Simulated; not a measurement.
# One crystal, many levels of theory: Ge3H (hydrogen-terminated (111) film, 6 layers), part 2 of 2

Wanted: a ladder of band gaps for Ge3H (hydrogen-terminated (111) film, 6 layers), from density functionals to G0W0.

Density functionals, hybrids and G0W0, plane waves, PAW. Known limits of the many-body steps: finite bands, screening cutoff and k mesh; no spin-orbit coupling in G0W0.

So far. Step 4 (HSE06 on the 6×6×1 mesh): Over mesh and listed points the gap is 1.192 eV, direct, at k = Γ. HSE06 against PBEsol: 1.192 − 0.478 = +0.714 eV, with the same mesh, files and cutoff, and both edges at the same k points. Step 5 (G0W0@PBEsol, 6×6×1 mesh, 897 empty bands, screening to …): Over 5 of 7 irreducible mesh points the G0W0 gap is 1.154 eV, direct, at k = Γ. The PBEsol gap of this run on the mesh is 0.478 eV.

In doubt: masses and optical values from hybrid runs of this build are listed as unsure, which bears on the screening that GW takes from such a start.

## (6) G0W0@HSE06, 6×6×1 mesh, 417 empty bands, screening to 45 eV, PAW set soft_1 files

This step: G0W0 on HSE06, plane waves, PAW; PAW set soft_1.

The input, input.yaml:

```yaml
crystal:
  lattice:
    - [4.000810168, 0.0, 0.0]
    - [-2.000405084, 3.4648032412, 0.0]
    - [0.0, 0.0, 43.9]
  atoms:
    - { symbol: Ge, position: [0.3333333333, 0.6666666667, 0.4172375735] }
    - { symbol: Ge, position: [0.0, 0.0, 0.4350418714] }
    - { symbol: Ge, position: [0.0, 0.0, 0.4906877704] }
    - { symbol: Ge, position: [0.6666666667, 0.3333333333, 0.5093122296] }
    - { symbol: Ge, position: [0.6666666667, 0.3333333333, 0.5649581286] }
    - { symbol: Ge, position: [0.3333333333, 0.6666666667, 0.5827624265] }
    - { symbol: H, position: [0.3333333333, 0.6666666667, 0.3818705692] }
    - { symbol: H, position: [0.3333333333, 0.6666666667, 0.6181294308] }
  periodic: [true, true, false]
kpoints:
  mp_grid: { grid: [6, 6, 1] }
hamiltonian:
  xc: hse06
  pseudopotentials: { kind: paw, paw: { folder: soft_1 } }
scf:
  occupations: { method: fixed }
gw:
  n_empty_bands: 417
  ecut_chi: 45
  qp_bands: [v2, c2]
  qp_kpoints: band_edges
  screening: { model: contour_deformation }
```

Run with:

```
dft run input.yaml --threads 3 --pin off --max-ram 92160MiB --backend cuda --events-out ev --progress --plain --runs-dir out --devices 1 --max-vram 13GiB
```

Numbers of over 12 decimals in the logs are rounded to 6 here.

Log:

```text
GPUs: using 1 of 1 available (devices: 1).
[...]
GPU FFT provider: cuFFT
GPU libraries: cuBLAS 13.8.2, cuFFT 12.4.0, cuSOLVER 12.3.4
Crystal: 8 atoms, lattice volume = 608.543 Å³
Basis set: ecut = 420 eV, 11979 PW (Γ)
Bands: 52, of which v1, the nominal top of the filled ones, is band 43 counted from 1 (42 counted from 0)
Symmetry: 12 space group operations
[...]
k-points: 7 of 36
[...]
1    44     -2.2131    -8.5334    -3.1918   -12.1654  0.7771    -1.7680    -1.7729  root
     1    45     -2.1738    -8.5525    -3.2522   -12.1986  0.7734    -1.7760    -1.7799  root
[...]
6    42     -7.3098   -14.8187     1.7199   -13.1402  0.7540    -7.2685    -7.2684  root
     6    43     -7.3098   -14.8187     1.7199   -13.1402  0.7540    -7.2685    -7.2684  root
     6    44     -1.5728    -7.0693    -3.4542   -10.7992  0.7754    -1.2952    -1.2971  root
     6    45     -1.5728    -7.0693    -3.4542   -10.7992  0.7754    -1.2952    -1.2971  root
[key lines of the parts left out:]
Free energy (F): -25806.522529 eV
Fermi energy:    -4.756990 eV
```

Run time: 2.2 min. Hardware: 1 × NVIDIA H100 80GB HBM3 (shared by 6 runs) with 3 threads of AMD EPYC 7R13 (Zen 3), shared host; peak memory 3.1 GiB.

This step gave:

| Quantity | Value |
| --- | --- |
| bands summed | 460 |
| plane waves in the screening matrix | 409 |
| G0W0 gap over the corrected points | 1.616 eV |
| k of the valence top | 0, 0, 0 |
| k of the conduction bottom | 0, 0, 0 |
| starting gap on the mesh | 1.192 eV |
| Z at the valence top | 0.7752 |
| Z at the conduction bottom | 0.7789 |
| least direct G0W0 gap over the corrected points | 1.616 eV |

Over 5 of 7 irreducible mesh points the G0W0 gap is 1.616 eV, direct, at k = Γ. The HSE06 gap of this run on the mesh is 1.192 eV. The two states that bound the G0W0 gap lie that far apart at the start, so the correction of the gap is 1.616 − 1.192 = +0.424 eV. G0W0@HSE06 against G0W0@PBEsol with 940 bands: 1.616 − 1.154 = +0.462 eV. The runs also differ in empty bands (897 and 417) and screening cutoff (eV) (75.0 and 45), so how much of this comes from the start alone is not known.

## (7) All levels together

Each gap is the least one over the points named; times are wall times on shared hosts, not benchmarks. A G0W0 time includes the run's own self-consistent start. Runs with listed points see these and the mesh alone, so an edge that moves elsewhere is missed. Rows marked * are further runs, not shown as steps, whose inputs differ from the G0W0 step on the same start in the columns given; solver thresholds can differ too.

```
       level   mesh       files, cutoff  bands summed, screening                          points  gap (eV)  valence top  conduction bottom  least direct gap (eV)     time
      PBEsol  6×6×1  soft_1 PAW, 420 eV                        -                   mesh and path     0.478            Γ                  Γ                  0.478     14 s
  PBEsol+SOC  6×6×1  soft_1 PAW, 420 eV                        -          mesh and listed points     0.382            Γ                  Γ                  0.382     15 s
       HSE06  6×6×1  soft_1 PAW, 420 eV                        -          mesh and listed points     1.192            Γ                  Γ                  1.192     53 s
G0W0@PBEsol*  6×6×1  soft_1 PAW, 420 eV               405, 41 eV  5 of 7 irreducible mesh points     1.069            Γ                  Γ                  1.069     41 s
 G0W0@PBEsol  6×6×1  soft_1 PAW, 420 eV               940, 75 eV  5 of 7 irreducible mesh points     1.154            Γ                  Γ                  1.154     69 s
  G0W0@HSE06  6×6×1  soft_1 PAW, 420 eV               460, 45 eV  5 of 7 irreducible mesh points     1.616            Γ                  Γ                  1.616  2.2 min
```

## (8) What came out

| Item | Value |
| --- | --- |
| PBEsol, over mesh and path | 0.478 eV |
| PBEsol+SOC, over mesh and listed points | 0.382 eV |
| HSE06, over mesh and listed points | 1.192 eV |
| G0W0@PBEsol (940 bands, 6×6×1), over 5 of 7 irreducible mesh points | 1.154 eV |
| G0W0@HSE06, over 5 of 7 irreducible mesh points | 1.616 eV |
| known limits | finite bands, screening cutoff and k mesh; no spin-orbit coupling in G0W0 |

The rows run from 0.382 eV (PBEsol+SOC) to 1.616 eV (G0W0@HSE06). They differ in bands and screening cutoff of G0W0 and the points over which the gap was sought as well as in level, so only pairs that share these are like for like. PBEsol+SOC against PBEsol: 0.382 − 0.478 = −0.096 eV, with the same mesh, set of files (read in its fully relativistic form for the spin-orbit run) and cutoff, and both edges at the same k points. The spin-orbit run sees mesh and listed points alone, so its gap is an upper bound: the coupling can move an edge off these points, and the change over the zone, its sign included where it is small, is not known. HSE06 against PBEsol: 1.192 − 0.478 = +0.714 eV, with the same mesh, files and cutoff, and both edges at the same k points. G0W0@PBEsol (940 bands, 6×6×1) moves the gap of its own start on the mesh by 1.154 − 0.478 = +0.676 eV, between the same two levels. Both edges that PBEsol shows over mesh and path lie at k points where levels were corrected. Levels at other points were not corrected, so a lower G0W0 gap elsewhere in the zone is not ruled out. G0W0@HSE06 moves the gap of its own start on the mesh by 1.616 − 1.192 = +0.424 eV, between the same two levels. Both edges that HSE06 shows over mesh and listed points lie at k points where levels were corrected. Levels at other points were not corrected, so a lower G0W0 gap elsewhere in the zone is not ruled out. What spin-orbit coupling does to the G0W0 levels was not computed, so no sum with the G0W0 gap is formed. For G0W0@PBEsol: from 405 bands and 41 eV to 940 bands and 75 eV the gap moves by 1.154 − 1.069 = +0.085 eV; bands and screening cutoff rise together, so their parts are not told apart. Two runs can't test a law of convergence, so the limit is not known. The other G0W0 rows are shown at one basis each (460 bands), so their distance from the limit is not known here. The G0W0 runs are scalar-relativistic. No pair of G0W0 runs that differ in the mesh alone is shown (6×6×1 is a supercell whose nearest images lie 24 Å apart), so the error from the mesh is not known here. G0W0 is shown with one set of atomic data (soft_1 PAW), so the error from the files is not known here.

[Paths, hosts, dates, memory and timing lines, banners, echoed tables and standing remarks are left out of the program output.]

[Logs are printed without paths, hosts, clocks, repeated set-up lines and the standing remarks that a program may print on its own settings, such as how far it seeks lower states.]

[Runs of the session that timed out or met a known fault of the program may be left out.]

[Cells called generated may have been cut or substituted from an entry of the Crystallography Open Database or the Materials Project.]

[Hosts, paths, dates, database ids (printed as entryN), source tags and the programs' standing remarks are cut or masked in the printed files.]
